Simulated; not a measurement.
## BN(111) slab, H on both faces: relax, then compare functionals

The script relaxes the structure on one functional and then asks how far other functionals disagree on that geometry.

Calculated with an electronic-structure code; Kohn-Sham DFT, PBE, PAW, plane waves; other functionals as single points.

## Step 1: Set-up

The cell holds 150 atoms: 50 B, 50 N and 50 H. Its edges and angles: a = 12.784 Å, b = 12.784 Å, c = 16.820 Å, α = 90.0°, β = 90.0°, γ = 60.0°. Zinc-blende BN (a = 3.616 A), (111) slab of 4 atomic planes, 5 x 5 surface cells, H on the broken bonds of both faces, 12 A of vacuum; displaced by a Gaussian of 0.02 A. Regions: slab, 100 atoms (50 B and 50 N); hydrogen, 50 atoms (50 H). Vacuum lies along c.

## Step 2: Script and output

ASE makes the structure inside the script; the seeds are typed, so the same atoms come back each time. Only Γ is sampled; the cell is 11.0 Å or more across in its periodic directions. A smearing of 0.05 eV is typed, for levels that come near the Fermi level; it changes nothing where a wide gap is open. No cutoff is typed, so the potentials' recommended one is used (420 eV, 500 eV under r2SCAN). Relaxations have a force tolerance of 0.05 eV/Å and at most 73 steps, at fixed cell. Other functionals then run as single points, where residual forces hint at how far their own minimum lies, scaled by the stiffness.

The input, study.py:

```python
import time
import warnings
import numpy as np
from ase import Atoms
from ase.build import bulk, make_supercell, surface
from ase.neighborlist import neighbor_list
import dft as az

warnings.simplefilter("ignore", az.DeckWarning)
u = bulk('BN', 'zincblende', a=3.616)
u.positions += np.array([0.2, 0.2, 0.2]) @ u.cell[:]; u.wrap(eps=1e-6)
full = surface(u, [1, 1, 1], 4, vacuum=5)
full.set_cell(full.cell.cellpar(), scale_atoms=True)  # standard orientation
full.set_tags(0)
full = make_supercell(full, [[5, 0, 0], [0, 5, 0], [0, 0, 1]])
full.set_cell(full.cell.cellpar(), scale_atoms=True)  # standard orientation
z = full.positions[:, 2] - full.positions[:, 2].min()
keep = (z > 1.99) & (z < 4.8)
i, j, D = neighbor_list('ijD', full, 1.8)
miss = keep[i] & ~keep[j]
bond = {'B': 1.19, 'N': 1.02}
caps = [full.positions[a] + d / np.linalg.norm(d) * bond[full[a].symbol] for a, d in zip(i[miss], D[miss])]
atoms = full[keep] + Atoms('H' * len(caps), caps)
atoms.set_tags([0] * keep.sum() + [1] * len(caps))
atoms.center(vacuum=6, axis=2); atoms.pbc = True
atoms.rattle(0.02, seed=50681)
atoms.wrap()
bond_cut = {('B', 'H'): 1.44, ('B', 'N'): 1.89, ('H', 'N'): 1.27}  # longest bond (A)
print(atoms.get_chemical_formula(), "-", len(atoms), "atoms; cell", atoms.cell.cellpar().round(3))

def setup(atoms):
    return (
        az.Crystal.from_ase(atoms)
        .calculation()
        .functional("pbe")
        .kpoints(1, 1, 1)
        .occupations("fermi_dirac", width=0.05)
    )

def relaxed(atoms):
    steps = []
    calc = setup(atoms).relax(force_tolerance=0.05, max_steps=73).forces()
    keep = lambda event: steps.append(event["data"]) if event["event"] == "relax_step" and event["data"].get("accepted", True) else None
    try:
        az.Session.from_yaml(calc.to_yaml()).plan(threads=4).execute(on_event=keep)
    except az.NonConvergedError as error:
        print("relaxation stopped at the step limit:", str(error).split(". ")[0])
    final = atoms.copy()
    if steps[-1].get("cell"):
        final.set_cell(steps[-1]["cell"]["cell_ang"])
    final.positions = steps[-1]["positions_ang"]
    print(f"{len(steps)} steps, energy change {steps[-1]['lagrangian_ev'] - steps[0]['lagrangian_ev']:+.3f} eV, largest force component {steps[-1]['allowed_force_max_ev_ang']:.3f} eV/A", flush=True)
    return final

def gap_of(report):
    e = np.concatenate(report["eigenvalues_ev"]); f = np.concatenate(report["occupations"])
    f = f / f.max()  # a half-filled level counts on both sides, so the gap is then zero
    return e[f > 0.3].max(), e[f < 0.7].min()

free = atoms.copy()
free.set_constraint()
before = setup(free).forces().band_table().run(threads=4).report
start = time.time()
final = relaxed(atoms)
final.set_constraint()
print(f"relaxation took {time.time() - start:.0f} s; cell now", final.cell.cellpar().round(3))
after = setup(final).forces().band_table().run(threads=4).report
print("              F (eV/atom)  largest force  gap (eV)")
for name, r in (("as built", before), ("relaxed", after)):
    homo, lumo = gap_of(r)
    print(f"{name:12s} {r['free_energy_ev'] / len(atoms):12.5f} {np.linalg.norm(r['forces_ev_ang'], axis=1).max():14.3f} {max(lumo - homo, 0):9.3f}")

def bonds(a):
    i, j, d = neighbor_list("ijd", a, bond_cut)
    pair = np.array(["-".join(sorted(p)) for p in zip(np.array(a.symbols)[i], np.array(a.symbols)[j])])
    return {str(p): (int((pair == p).sum() // 2), round(float(d[pair == p].mean()), 3), round(float(d[pair == p].std()), 3)) for p in sorted(set(pair))}

print("bonds as built (count, mean, spread):", bonds(atoms))
print("bonds relaxed:                       ", bonds(final))
print("other functionals on the relaxed geometry")
print("    functional  rms force (eV/A)  gap (eV)  time (s)")
for xc, vdw in [("revpbe", "d3bj"), ("pbesol", None), ("r2scan", "d4")]:
    start = time.time()
    try:
        r = setup(final).functional(xc, dispersion=vdw or 'none').forces().band_table().run(threads=4).report
    except az.DftError as error:
        print(xc, 'failed:', str(error)[:110])
        continue
    homo, lumo = gap_of(r)
    print(f"{xc + ('+' + vdw if vdw else ''):>14s} {np.sqrt(np.mean(np.square(r['forces_ev_ang']))):17.3f} {max(lumo - homo, 0):9.3f} {time.time() - start:9.1f}", flush=True)
```

On the command line:

```bash
python study.py
```

The program printed:

```text
H50B50N50 - 150 atoms; cell [12.784 12.784 16.82  90.    90.    60.   ]
4 steps, energy change -4.373 eV, largest force component 0.003 eV/A
relaxation took 60 s; cell now [12.784 12.784 16.82  90.    90.    60.   ]
              F (eV/atom)  largest force  gap (eV)
as built       -185.92463          5.962     1.150
relaxed        -185.95378          0.004     1.249
bonds as built (count, mean, spread): {'B-H': (25, 1.191, 0.033), 'B-N': (175, 1.567, 0.028), 'H-N': (25, 1.019, 0.031)}
bonds relaxed:                        {'B-H': (25, 1.2, 0.0), 'B-N': (175, 1.567, 0.026), 'H-N': (25, 1.031, 0.0)}
other functionals on the relaxed geometry
    functional  rms force (eV/A)  gap (eV)  time (s)
   revpbe+d3bj             0.039     1.263      21.1
        pbesol             0.104     1.319      21.4
     r2scan+d4             0.112     1.737      72.7
```

The job ended after 3.6 min (4 threads of Arm Neoverse V1, shared host; peak memory 6.5 GiB).

## Step 3: What the run shows

The atoms that moved most (Å):

```csv
atom,dx,dy,dz,length
N20,-0.022,0.025,-0.095,0.100
N96,0.048,0.000,-0.087,0.099
B5,-0.017,0.023,0.092,0.096
N8,0.006,-0.024,-0.081,0.085
B41,0.003,0.040,0.071,0.081
N88,-0.038,0.008,-0.065,0.076
H145,0.032,0.007,-0.066,0.073
H125,0.034,-0.014,-0.061,0.071
```

These labels count atoms from 1, where the script counts from 0.

## Step 4: Summary of results

- energy gained by relaxing: 29.2 meV/atom
- largest force: 6.0 → 0.0035 eV/Å
- gap on the mesh: 1.15 → 1.25 eV
- residual force on the relaxed geometry: 0.039 eV/Å (revpbe+D3(BJ)) to 0.11 eV/Å (r2SCAN+D4)
- gap under the other functionals: 1.26 eV (revpbe+D3(BJ)) to 1.74 eV (r2SCAN+D4)

What this shows: Relaxing lowers the energy by 29.2 meV/atom over 4 accepted steps, the start counted, which includes undoing the random displacements of the start. Mean bond lengths within the typed cutoffs (spread in brackets): B-H 1.191 (0.033) → 1.200 (0.000) Å; B-N 1.567 (0.028) → 1.567 (0.026) Å; H-N 1.019 (0.031) → 1.031 (0.000) Å. Relaxing widens the gap by 0.099 eV. On that geometry r2SCAN+D4 leaves the largest residual forces, 0.11 eV/Å r.m.s. against 8.8e-4 for the functional that relaxed it. The other functionals move the gap by up to 0.49 eV, against 0.099 eV for the relaxation. Part of the relaxation's effect on the gap and on the spread of bonds only undoes the random displacements. Unless the band edges fold onto the sampled k-points, the gap at this level is narrower than the printed one, by up to an eV in wide bands, and a small gap may close. Local and semilocal functionals put gaps too low. The library's default PAW files were made with PBE and serve all functionals here, which enters the differences, as does r2SCAN's higher cutoff. In a slab, wire or cluster the gap can be set by surface or vacuum states and not by the bulk bands. No dipole correction is set, which matters where the two faces of the slab differ. The k-sampling is coarse for a crystal this narrow and wasn't tested: gaps can be off by tenths of an eV or more and small forces by their own size; differences on the same mesh are the more reliable part, a hybrid's apart.

[Logs are printed without paths, hosts, clocks, repeated set-up lines and the standing remarks that a program may print on its own settings, such as how far it seeks lower states.]

[Hosts, paths, dates, database ids (printed as entryN), source tags and the programs' standing remarks are cut or masked in the printed files.]

[Scripts of this kind were picked in part by their result: those with far moves, changed bonds, near-zero gaps or large misses at database cells are mostly left out.]
